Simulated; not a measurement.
# 1T-TiSSe bilayer (like faces together) in a perpendicular field, part 3 of 4

Wanted: the out-of-plane response of the 1T-TiSSe bilayer (like faces together). A positive field points along +c.

Plane-wave DFT, r2SCAN-D4, built-in PAW (the session's first sound run).

So far. Step 7 (Single point, field -0.2 V/Å): The dipole is -0.123 e·Å. Step 8 (Atoms held, field 0.35 V/Å): The dipole is 0.219 e·Å.

### Step 9. Response, atoms held

This step: plane-wave DFT, r2SCAN-D4, built-in PAW; response to a field along the normal, atoms held.

The dipoles give the slope, and the difference of two potentials shows where the field is screened.

Numbers from this step:

```
equivalent conductor thickness p/(ε₀AE) : 10.83 Å
distance between the outer atoms        : 8.956 Å
```

Table of dipole of the cell by applied field:

| applied field (V/Å) | dipole of the cell (e·Å) |
| --- | --- |
| -0.200 | -0.123 |
| -0.100 | -0.0616 |
| 0.000 | 9.1e-4 |
| 0.100 | 0.0637 |
| 0.200 | 0.126 |
| 0.350 | 0.219 |

Local field over the applied field, running mean. From the potentials at -0.1 and 0.1 V/Å; running mean over 2.5 Å. Table of local field over applied field by z:

z (Å), local field over applied field and a bar:
```
      4.5      0.999 ##############################
      5.0      0.997 ##############################
      5.5      0.990 ##############################
      6.0      0.969 #############################
      6.5      0.915 ###########################
      7.0      0.806 ########################
      7.5      0.648 ###################
      8.0      0.472 ##############
      8.5      0.294 ########
      9.0      0.146 ####
      9.5      0.063 #
     10.0      0.033 
     10.5      0.021 
     11.0      0.022 
     11.5      0.034 
     12.0      0.046 #
     12.5      0.061 #
     13.0      0.075 ##
     13.5      0.080 ##
     14.0      0.074 ##
     14.5      0.059 #
     15.0      0.044 #
     15.5      0.033 
     16.0      0.022 
     16.5      0.022 
     17.0      0.035 
     17.5      0.068 #
     18.0      0.156 ####
     18.5      0.309 #########
     19.0      0.488 ##############
     19.5      0.663 ####################
     20.0      0.818 ########################
     20.5      0.922 ############################
     21.0      0.972 #############################
     21.5      0.991 ##############################
     22.0      0.997 ##############################
     22.5      0.999 ##############################
```

Electrons, planar mean, per unit field. Induced electron density against z:

| z (Å) | induced electron density (e/Å³ per V/Å) |
| --- | --- |
| 4.5 | 3.7e-6 |
| 5.0 | 1.3e-5 |
| 5.5 | 4.2e-5 |
| 6.0 | 1.4e-4 |
| 6.5 | 4.2e-4 |
| 7.0 | 0.00114 |
| 7.5 | 0.00253 |
| 8.0 | 0.00355 |
| 8.5 | 0.00184 |
| 9.0 | 8.4e-4 |
| 9.5 | 8.5e-4 |
| 10.0 | -4.8e-4 |
| 10.5 | -2.8e-4 |
| 11.0 | 8.3e-5 |
| 11.5 | 2.6e-4 |
| 12.0 | -6.8e-5 |
| 12.5 | -5.9e-4 |
| 13.0 | -5.4e-4 |
| 13.5 | 4.0e-5 |
| 14.0 | 5.8e-4 |
| 14.5 | 5.3e-4 |
| 15.0 | 6.0e-5 |
| 15.5 | -3.0e-4 |
| 16.0 | -3.6e-5 |
| 16.5 | 4.2e-4 |
| 17.0 | 3.7e-4 |
| 17.5 | -9.0e-4 |
| 18.0 | -8.5e-4 |
| 18.5 | -0.00205 |
| 19.0 | -0.00358 |
| 19.5 | -0.00239 |
| 20.0 | -0.00106 |
| 20.5 | -3.8e-4 |
| 21.0 | -1.2e-4 |
| 21.5 | -3.8e-5 |
| 22.0 | -1.1e-5 |
| 22.5 | -3.3e-6 |

By hand: between -0.1 and 0.1 V/Å the dipole changes by 0.1253 e·Å, a slope of 0.6264 e·Å²/V. A perfect conductor of thickness t has p = ε₀AEt, so t = 180.95 × 0.6264 / 10.468 = 10.83 Å (e/ε₀ = 180.95 V·Å, A in Å²).

The induced dipole is that of a conductor 10.83 Å thick.

### Step 10. Field on, atoms free, field 0.1 V/Å

This step: plane-wave DFT, r2SCAN-D4, built-in PAW.

Now the atoms may follow the field. A weak field makes forces of meV/Å to tens of meV/Å, so the force tolerance is set well below the usual one.

Input file input.yaml:

```yaml
crystal:
  lattice:
    - [3.4766676414, 0.0, 0.0]
    - [-1.7383338207, 3.010882498, 0.0]
    - [0.0, 0.0, 26.9563328776]
  atoms:
    - { symbol: Se, position: [0.6666666667, 0.3333333333, 0.3338733069] }
    - { symbol: Ti, position: [0.0, 0.0, 0.3930615124] }
    - { symbol: S, position: [0.3333333333, 0.6666666667, 0.4422989152] }
    - { symbol: Se, position: [0.0, 0.0, 0.6661266931] }
    - { symbol: Ti, position: [0.3333333333, 0.6666666667, 0.6070033534] }
    - { symbol: S, position: [0.6666666667, 0.3333333333, 0.557657726] }
kpoints:
  mp_grid: { grid: [12, 12, 1] }
hamiltonian:
  xc: r2scan
  dispersion: d4
scf:
  occupations: { method: fermi_dirac, width: 0.02585 }
  convergence: { dr2_threshold: 1.0e-10 }
efield:
  axis: 3
  dipole_correction: true
  ramp_position: 0.9592
  ramp_width: 0.0816
  amplitude: 0.1
relax:
  f_tol: 0.001
  max_steps: 60
output:
  write_potential: true
  write_density: true
  volumetric_format: npy
```

Launch:

```
$ dft run input.yaml --threads 4 --pin off --max-ram 12288MiB --backend cpu --events-out ev --progress --plain --runs-dir out
```

Numbers of over 12 decimals in the logs are rounded to 6 here.

The program printed:

```text
[...]
Crystal: 6 atoms, lattice volume = 282.175 Å³
Basis set: ecut = 500 eV, 7215 PW (Γ), exchange–correlation on 108×108×800 points (64 copies of the dense FFT grid, shifted against one another)
Bands: 41, of which v1, the nominal top of the filled ones, is band 34 counted from 1 (33 counted from 0)
Symmetry: 6 space group operations
[...]
k-points: 19 of 144 (time reversal used)
[...]
SCF iter   1: F=—  HF=-17785.684486 eV  |F-HF|=—  |Δ(HF+E_count)|=         —  Δρ=1.54e-2  dr2=2.01e0  dr2_τ=7.72e-2  ethr=1.77e-3  p=-0.001 e·Å  D=-8.44e-4 V/Å  ΔV_dip=0.02 eV  dr2_dipole=1.71e-1  V_vac-E_F(+/−)=6.43/4.00 eV  ⟨swp⟩=7.5  Hψ=3152  notcnv=0  defer=2
[...]
SCF iter  18: F=-17785.545055 eV  HF=-17785.545055 eV  |F-HF|=1.16e-10  |Δ(HF+E_count)|=  2.47e-10  Δρ=9.29e-8  dr2=9.99e-11  dr2_τ=1.24e-12  ethr=1.00e-12  p=0.064 e·Å  D=4.10e-2 V/Å  ΔV_dip=-1.10 eV  dr2_dipole=1.99e-11  V_vac-E_F(+/−)=6.12/4.82 eV  ⟨swp⟩=7.2  Hψ=3806  notcnv=0
SCF 1 converged in 18 iterations: F = -17785.545055 eV  dr2 = 9.99e-11
[...]
relax step   1: F+E_penalty+E_count = -17785.54505478 eV  Δ(F+E_penalty+E_count) = +0.000e0 eV  max|allowed force component| = 8.240e-3 eV/Å  Δτ_max = 0.0000 Å  (18 SCF iters, accepted)
[...]
SCF iter   7: F=-17785.545058 eV  HF=-17785.545058 eV  |F-HF|=1.24e-10  |Δ(HF+E_count)|=  2.95e-10  Δρ=1.01e-7  dr2=7.97e-11  dr2_τ=3.07e-12  ethr=1.00e-12  p=0.064 e·Å  D=4.10e-2 V/Å  ΔV_dip=-1.11 eV  dr2_dipole=1.27e-11  V_vac-E_F(+/−)=6.12/4.82 eV  ⟨swp⟩=6.0  Hψ=4097  notcnv=0
SCF 2 converged in 7 iterations: F = -17785.545058 eV  dr2 = 7.97e-11
relax step   2: F+E_penalty+E_count = -17785.54505819 eV  Δ(F+E_penalty+E_count) = -3.411e-6 eV  max|allowed force component| = 1.771e-3 eV/Å  Δτ_max = 0.0009 Å  (7 SCF iters, accepted)
SCF iter   1: F=—  HF=-17785.545091 eV  |F-HF|=—  |Δ(HF+E_count)|=         —  Δρ=3.82e-5  dr2=2.98e-6  dr2_τ=3.05e-5  ethr=5.72e-8  p=0.064 e·Å  D=4.10e-2 V/Å  ΔV_dip=-1.11 eV  dr2_dipole=4.18e-8  V_vac-E_F(+/−)=6.12/4.82 eV  ⟨swp⟩=2.0  Hψ=1425  notcnv=0  defer=18
[...]
SCF iter   7: F=-17785.545058 eV  HF=-17785.545058 eV  |F-HF|=2.11e-10  |Δ(HF+E_count)|=  1.96e-10  Δρ=5.70e-8  dr2=1.28e-11  dr2_τ=1.09e-12  ethr=1.00e-12  p=0.064 e·Å  D=4.10e-2 V/Å  ΔV_dip=-1.11 eV  dr2_dipole=8.80e-13  V_vac-E_F(+/−)=6.12/4.82 eV  ⟨swp⟩=6.0  Hψ=3927  notcnv=0
SCF 3 converged in 7 iterations: F = -17785.545058 eV  dr2 = 1.28e-11
relax step   3: F+E_penalty+E_count = -17785.54505850 eV  Δ(F+E_penalty+E_count) = -3.026e-7 eV  max|allowed force component| = 1.097e-3 eV/Å  Δτ_max = 0.0007 Å  (7 SCF iters, accepted)
SCF iter   1: F=—  HF=-17785.545057 eV  |F-HF|=—  |Δ(HF+E_count)|=         —  Δρ=1.33e-5  dr2=3.26e-7  dr2_τ=3.77e-6  ethr=4.92e-9  p=0.064 e·Å  D=4.10e-2 V/Å  ΔV_dip=-1.11 eV  dr2_dipole=3.16e-9  V_vac-E_F(+/−)=6.12/4.82 eV  ⟨swp⟩=2.0  Hψ=1444  notcnv=0  defer=18
[...]
SCF iter   5: F=-17785.545059 eV  HF=-17785.545059 eV  |F-HF|=2.66e-10  |Δ(HF+E_count)|=  3.02e-10  Δρ=1.65e-7  dr2=6.62e-11  dr2_τ=6.06e-12  ethr=1.00e-12  p=0.064 e·Å  D=4.10e-2 V/Å  ΔV_dip=-1.11 eV  dr2_dipole=2.32e-12  V_vac-E_F(+/−)=6.12/4.82 eV  ⟨swp⟩=6.5  Hψ=4632  notcnv=0
SCF 4 converged in 5 iterations: F = -17785.545059 eV  dr2 = 6.62e-11
relax step   4: F+E_penalty+E_count = -17785.54505863 eV  Δ(F+E_penalty+E_count) = -1.283e-7 eV  max|allowed force component| = 4.530e-5 eV/Å  Δτ_max = 0.0002 Å  (5 SCF iters, accepted)
[...]
the band table was solved once a step of the walk had ended and its energy, with any forces and stress, was formed, with the checks that follow a solve (3871 applications of the Hamiltonian). They found nothing against the state; the energy, forces and stress were not computed again (output.eigenvalues in the input reference)
[...]
SCF iter   2: F=-17785.545059 eV  HF=-17785.545059 eV  |F-HF|=6.55e-11  |Δ(HF+E_count)|=  2.44e-10  Δρ=1.35e-7  dr2=8.22e-11  dr2_τ=3.05e-12  ethr=1.00e-12  p=0.064 e·Å  D=4.10e-2 V/Å  ΔV_dip=-1.11 eV  dr2_dipole=3.53e-12  V_vac-E_F(+/−)=6.12/4.82 eV  ⟨swp⟩=7.1  Hψ=3909  notcnv=0
SCF 5 converged in 2 iterations: F = -17785.545059 eV  dr2 = 8.22e-11
[...]
SCF converged after 2 iterations
Free energy (F): -17785.545059 eV
[...]
Internal energy: -17785.541717 eV  (E = F + TS)
E sigma→0 (E₀):  -17785.543388 eV
Entropy (-TS):   -0.003342 eV (-0.557 meV/atom)
Fermi energy:    0.730551 eV
Dipole field:    D = 0.041015 V/Å  (p = 0.063959 e·Å, saw-weighted, corrected)
Work function:   not extracted (applied field tilts the vacuum); planar V_es + V_field profile in the machine report
[...]
--- Forces (eV/Å), atoms counted from 1 ---
  atom   1  Se     0.00000000     0.00000000    -0.00002905
  atom   2  Ti     0.00000000     0.00000000    -0.00002595
  atom   3  S      0.00000000     0.00000000     0.00001219
  atom   4  Se     0.00000000     0.00000000     0.00000194
  atom   5  Ti     0.00000000     0.00000000    -0.00000301
  atom   6  S      0.00000000     0.00000000     0.00004860
  max |Σ_I F_I| component: 4.72e-6 eV/Å
--- Band table (eV; the first three rows and the last of 19) ---
  k-point 0: bands = [... 30 lower, 0.7620, 0.7620, 0.8109, 0.8109, 1.0691, 1.0691, 1.0854, 1.0854, ... 3 higher]
  k-point 1: bands = [... 30 lower, 0.0107, 0.0510, 0.3183, 0.3636, 1.2561, 1.2744, 1.4901, 1.5169, ... 3 higher]
  k-point 2: bands = [... 30 lower, -0.7157, -0.3191, -0.1733, -0.1284, 1.2023, 1.2245, 1.9028, 1.9323, ... 3 higher]
  k-point 18: bands = [... 30 lower, -2.0773, -1.9280, -1.9236, -1.9076, 1.7835, 1.8009, 2.0881, 2.1131, ... 3 higher]
--- Relaxed structure (4 steps of the walk, 4 accepted, 0 SCFs on fresh bases) ---
  F+E_penalty+E_count = -17785.54505863 eV   max|allowed force component| = 4.530e-5 eV/Å
  atoms:
    - { symbol: Se, position: [0.666667, 0.333333, 0.333860] }
    - { symbol: Ti, position: [0, 0, 0.393066] }
    - { symbol: S, position: [0.333333, 0.666667, 0.442290] }
    - { symbol: Se, position: [0, 0, 0.666130] }
    - { symbol: Ti, position: [0.333333, 0.666667, 0.607024] }
    - { symbol: S, position: [0.666667, 0.333333, 0.557652] }
```

Wall time 54 s (4 threads of Arm Neoverse V1, shared host); peak memory 1.2 GiB.

No atom moved by 0.005 Å in the relaxation.

This step gave:

```
energy at zero smearing : -17785.5434 eV
dipole along the normal : 0.06396 e·Å
```

The relaxation took 4 steps and lowered the energy by 3.8e-6 eV; the largest force on the free atoms ends at 4.5e-5 eV/Å.

The dipole is 0.0640 e·Å.

### Step 11. Relaxing in the field, field -0.1 V/Å

The opposite sign, again from the field-free geometry; the difference of the two cancels what relaxes without a field.

Edit input.yaml of step 10 so:

```diff
@@ -25,3 +25,3 @@
   ramp_width: 0.0816
-  amplitude: 0.1
+  amplitude: -0.1
 relax:
```

The program printed:

```text
[...]
Crystal: 6 atoms, lattice volume = 282.175 Å³
Basis set: ecut = 500 eV, 7215 PW (Γ), exchange–correlation on 108×108×800 points (64 copies of the dense FFT grid, shifted against one another)
Bands: 41, of which v1, the nominal top of the filled ones, is band 34 counted from 1 (33 counted from 0)
Symmetry: 6 space group operations
[...]
F+E_penalty+E_count = -17785.54497048 eV   max|allowed force component| = 3.821e-4 eV/Å
  atoms:
    - { symbol: Se, position: [0.666667, 0.333333, 0.333858] }
    - { symbol: Ti, position: [0, 0, 0.393039] }
    - { symbol: S, position: [0.333333, 0.666667, 0.442284] }
    - { symbol: Se, position: [0, 0, 0.666154] }
    - { symbol: Ti, position: [0.333333, 0.666667, 0.607017] }
    - { symbol: S, position: [0.666667, 0.333333, 0.557669] }
[key lines of the parts left out:]
SCF converged after 3 iterations
Free energy (F): -17785.544970 eV
Fermi energy:    0.729113 eV
Dipole field:    D = -0.040436 V/Å  (p = -0.063056 e·Å, saw-weighted, corrected)
```

It took 49 s on 4 threads; peak memory 1.2 GiB.

No atom moved by 0.005 Å in the relaxation.

This step gave:

| Item | Value |
| --- | --- |
| energy at zero smearing | -17785.5433 eV |
| dipole along the normal | -0.06306 e·Å |

The relaxation took 3 steps and lowered the energy by 1.2e-6 eV; the largest force on the free atoms ends at 3.8e-4 eV/Å.

The dipole is -0.0631 e·Å.

### Step 12. Response, atoms relaxed

This step: plane-wave DFT, r2SCAN-D4, built-in PAW; response to a field along the normal, atoms relaxed.

The same analysis on the two relaxed runs holds the ionic part too; their mesh is coarser, so small differences from the held value can come from that.

Numbers from this step:

```yaml
equivalent_conductor_thickness_p_eps_0ae: 10.98 Å
distance_between_the_outer_atoms: 8.957 Å
```

The dipole of the cell by applied field:

| applied field (V/Å) | dipole of the cell (e·Å) |
| --- | --- |
| -0.1000 | -0.0631 |
| 0.1000 | 0.0640 |

Local field over the applied field, running mean. From the potentials at -0.1 and 0.1 V/Å; running mean over 2.5 Å. Local field over applied field against z:

| z (Å) | local field over applied field |
| --- | --- |
| 4.5 | 0.999 |
| 5.0 | 0.997 |
| 5.5 | 0.990 |
| 6.0 | 0.969 |
| 6.5 | 0.916 |
| 7.0 | 0.808 |
| 7.5 | 0.651 |
| 8.0 | 0.479 |
| 8.5 | 0.313 |
| 9.0 | 0.158 |
| 9.5 | 0.0523 |
| 10.0 | 0.00898 |
| 10.5 | 8.3e-4 |
| 11.0 | -0.00855 |
| 11.5 | 0.00390 |
| 12.0 | 0.0305 |
| 12.5 | 0.0434 |
| 13.0 | 0.0319 |
| 13.5 | 0.0369 |
| 14.0 | 0.0446 |
| 14.5 | 0.0458 |
| 15.0 | 0.0296 |
| 15.5 | 0.0226 |
| 16.0 | 2.3e-4 |
| 16.5 | 0.00383 |
| 17.0 | 0.0148 |
| 17.5 | 0.0756 |
| 18.0 | 0.167 |
| 18.5 | 0.328 |
| 19.0 | 0.493 |
| 19.5 | 0.662 |
| 20.0 | 0.804 |
| 20.5 | 0.918 |
| 21.0 | 0.971 |
| 21.5 | 0.990 |
| 22.0 | 0.997 |
| 22.5 | 0.999 |

Electrons, planar mean, per unit field. The induced electron density by z:

z (Å), induced electron density (e/Å³ per V/Å) and a bar from the least value:
```
        5     0.0000 ##############
        6     0.0001 ##############
        7     0.0011 #################
        8     0.0035 ########################
        9     0.0007 ################
       10    -0.0050 
       11     0.0057 ##############################
       12     0.0004 ###############
       13    -0.0001 ##############
       14     0.0009 ################
       15    -0.0001 ##############
       16    -0.0023 #######
       17     0.0026 #####################
       18    -0.0043 ##
       19    -0.0045 #
       20    -0.0011 ###########
       21    -0.0001 ##############
       22     0.0000 ##############
```

The induced dipole is that of a conductor 10.98 Å thick.

### Step 13. Same geometry, cutoff 420 eV, functional LDA

This step: plane-wave DFT, LDA, built-in PAW.

The geometry is kept and the functional is LDA; other changes against the main runs: SCF threshold 1.0e-10 → 1.0e-09 eV, cutoff 500 → 420, k-mesh 18×18×1 → 6×6×1 and no dispersion term, which doesn't act on the electrons.

Edit input.yaml of step 11 so:

```diff
@@ -13,9 +13,8 @@
 kpoints:
-  mp_grid: { grid: [12, 12, 1] }
+  mp_grid: { grid: [6, 6, 1] }
 hamiltonian:
-  xc: r2scan
-  dispersion: d4
+  xc: lda
 scf:
   occupations: { method: fermi_dirac, width: 0.02585 }
-  convergence: { dr2_threshold: 1.0e-10 }
+  convergence: { dr2_threshold: 1.0e-09 }
 efield:
@@ -25,6 +24,3 @@
   ramp_width: 0.0816
-  amplitude: -0.1
-relax:
-  f_tol: 0.001
-  max_steps: 60
+  amplitude: 0.1
 output:
```

The program printed:

```text
[...]
Crystal: 6 atoms, lattice volume = 282.175 Å³
Basis set: ecut = 420 eV, 5521 PW (Γ)
Bands: 41, of which v1, the nominal top of the filled ones, is band 34 counted from 1 (33 counted from 0)
Symmetry: 6 space group operations
[...]
k-points: 7 of 36 (time reversal used)
[...]
SCF iter   1: F=—  HF=-17414.903399 eV  |F-HF|=—  |Δ(HF+E_count)|=         —  Δρ=4.00e-2  dr2=5.66e0  ethr=3.10e-3  p=0.065 e·Å  D=4.19e-2 V/Å  ΔV_dip=-1.13 eV  dr2_dipole=1.28e-4  V_vac-E_F(+/−)=7.52/6.24 eV  ⟨swp⟩=9.1  Hψ=1298  notcnv=0
[...]
SCF iter  12: F=-17413.440063 eV  HF=-17413.440063 eV  |F-HF|=1.82e-11  |Δ(HF+E_count)|=  9.79e-10  Δρ=1.94e-7  dr2=1.48e-10  ethr=1.47e-12  p=0.064 e·Å  D=4.12e-2 V/Å  ΔV_dip=-1.11 eV  dr2_dipole=1.85e-12  V_vac-E_F(+/−)=6.27/4.97 eV  ⟨swp⟩=9.4  Hψ=767  notcnv=0
SCF 1 converged in 12 iterations: F = -17413.440063 eV  dr2 = 1.48e-10
[...]
SCF converged after 12 iterations
Free energy (F): -17413.440063 eV
[...]
Internal energy: -17413.433341 eV  (E = F + TS)
E sigma→0 (E₀):  -17413.436702 eV
Entropy (-TS):   -0.006721 eV (-1.120 meV/atom)
Fermi energy:    0.523644 eV
Dipole field:    D = 0.041176 V/Å  (p = 0.064210 e·Å, saw-weighted, corrected)
Work function:   not extracted (applied field tilts the vacuum); planar V_es + V_field profile in the machine report
[...]
--- Band table (eV; the first three rows and the last of 7) ---
  k-point 0: bands = [... 30 lower, 0.7747, 0.7747, 0.8204, 0.8204, 0.8577, 0.8577, 0.8807, 0.8807, ... 3 higher]
  k-point 1: bands = [... 30 lower, -0.6832, -0.2924, -0.1952, -0.1515, 0.9580, 0.9882, 1.7067, 1.7401, ... 3 higher]
  k-point 2: bands = [... 30 lower, -1.0596, -0.8859, -0.6853, -0.6395, 0.6114, 0.6698, 1.8738, 1.9051, ... 3 higher]
  k-point 6: bands = [... 30 lower, -1.9389, -1.7913, -1.7863, -1.7824, 1.4776, 1.4946, 1.8399, 1.8673, ... 3 higher]
```

It took 3.1 s on 4 threads; peak memory 0.58 GiB.

This step gave:

| Quantity | Value |
| --- | --- |
| energy at zero smearing | -17413.4367 eV |
| dipole along the normal | 0.06421 e·Å |

The dipole is 0.0642 e·Å.

### Step 14. Same geometry, cutoff 420 eV, functional LDA (run 2)

The same run in the opposite field.

Edit input.yaml of step 13 so:

```diff
@@ -24,3 +24,3 @@
   ramp_width: 0.0816
-  amplitude: 0.1
+  amplitude: -0.1
 output:
```

The program printed:

```text
[...]
Crystal: 6 atoms, lattice volume = 282.175 Å³
Basis set: ecut = 420 eV, 5521 PW (Γ)
Bands: 41, of which v1, the nominal top of the filled ones, is band 34 counted from 1 (33 counted from 0)
Symmetry: 6 space group operations
[...]
k-points: 7 of 36 (time reversal used)
[...]
k-point 0: bands = [... 30 lower, 0.7772, 0.7772, 0.8169, 0.8169, 0.8614, 0.8614, 0.8779, 0.8779, ... 3 higher]
  k-point 1: bands = [... 30 lower, -0.6834, -0.2922, -0.1936, -0.1532, 0.9583, 0.9876, 1.7088, 1.7379, ... 3 higher]
  k-point 2: bands = [... 30 lower, -1.0622, -0.8836, -0.6837, -0.6412, 0.6108, 0.6701, 1.8758, 1.9030, ... 3 higher]
  k-point 6: bands = [... 30 lower, -1.9405, -1.8094, -1.7840, -1.7693, 1.4814, 1.4906, 1.8482, 1.8576, ... 3 higher]
[key lines of the parts left out:]
SCF converged after 13 iterations
Free energy (F): -17413.440050 eV
Fermi energy:    0.523657 eV
Dipole field:    D = -0.041093 V/Å  (p = -0.064080 e·Å, saw-weighted, corrected)
```

Elapsed: 3.2 s, on 4 threads; peak memory 0.58 GiB.

The dipole is -0.0641 e·Å.

### Step 15. Response at this level

This step: plane-wave DFT, LDA, built-in PAW; response to a field along the normal, atoms held.

The two signs of the field give the slope at this level.

This step gave:

```
equivalent conductor thickness p/(ε₀AE) : 11.09 Å
distance between the outer atoms        : 8.956 Å
```

The induced dipole is that of a conductor 11.09 Å thick.

### Step 16. Same geometry, cutoff 420 eV, functional PBE

This step: plane-wave DFT, PBE, built-in PAW.

The geometry is kept and the functional is PBE; other changes against the main runs: SCF threshold 1.0e-10 → 1.0e-09 eV, cutoff 500 → 420, k-mesh 18×18×1 → 6×6×1 and no dispersion term, which doesn't act on the electrons.

Edit input.yaml of step 14 so:

```diff
@@ -15,3 +15,3 @@
 hamiltonian:
-  xc: lda
+  xc: pbe
 scf:
@@ -24,3 +24,3 @@
   ramp_width: 0.0816
-  amplitude: -0.1
+  amplitude: 0.1
 output:
```

The program printed:

```text
[...]
Crystal: 6 atoms, lattice volume = 282.175 Å³
Basis set: ecut = 420 eV, 5521 PW (Γ)
Bands: 41, of which v1, the nominal top of the filled ones, is band 34 counted from 1 (33 counted from 0)
Symmetry: 6 space group operations
[...]
k-points: 7 of 36 (time reversal used)
[...]
k-point 0: bands = [... 30 lower, 1.0095, 1.0095, 1.0576, 1.0576, 1.1672, 1.1672, 1.1847, 1.1847, ... 3 higher]
  k-point 1: bands = [... 30 lower, -0.4336, -0.0548, 0.0674, 0.1105, 1.2706, 1.2967, 1.9960, 2.0272, ... 3 higher]
  k-point 2: bands = [... 30 lower, -0.8194, -0.6529, -0.4372, -0.3927, 0.9297, 0.9812, 2.1794, 2.2091, ... 3 higher]
  k-point 6: bands = [... 30 lower, -1.7051, -1.5610, -1.5601, -1.5499, 1.8084, 1.8242, 2.1442, 2.1695, ... 3 higher]
[key lines of the parts left out:]
SCF converged after 12 iterations
Free energy (F): -17748.874674 eV
Fermi energy:    0.835779 eV
Dipole field:    D = 0.041142 V/Å  (p = 0.064157 e·Å, saw-weighted, corrected)
```

The job ended after 3.1 s (4 threads; peak memory 0.59 GiB).

The dipole is 0.0642 e·Å.

[end of part 3 of 4]

[Logs are printed without paths, hosts, clocks, repeated set-up lines and the standing remarks that a program may print on its own settings, such as how far it seeks lower states.]

[Hosts, paths, dates, database ids (printed as entryN), source tags and the programs' standing remarks are cut or masked in the printed files.]

[Maps of the electrostatic potential energy from the program leave out the sawtooth potential of an applied field or a dipole correction, so their vacuum need not be flat; planar profiles and work functions include it.]
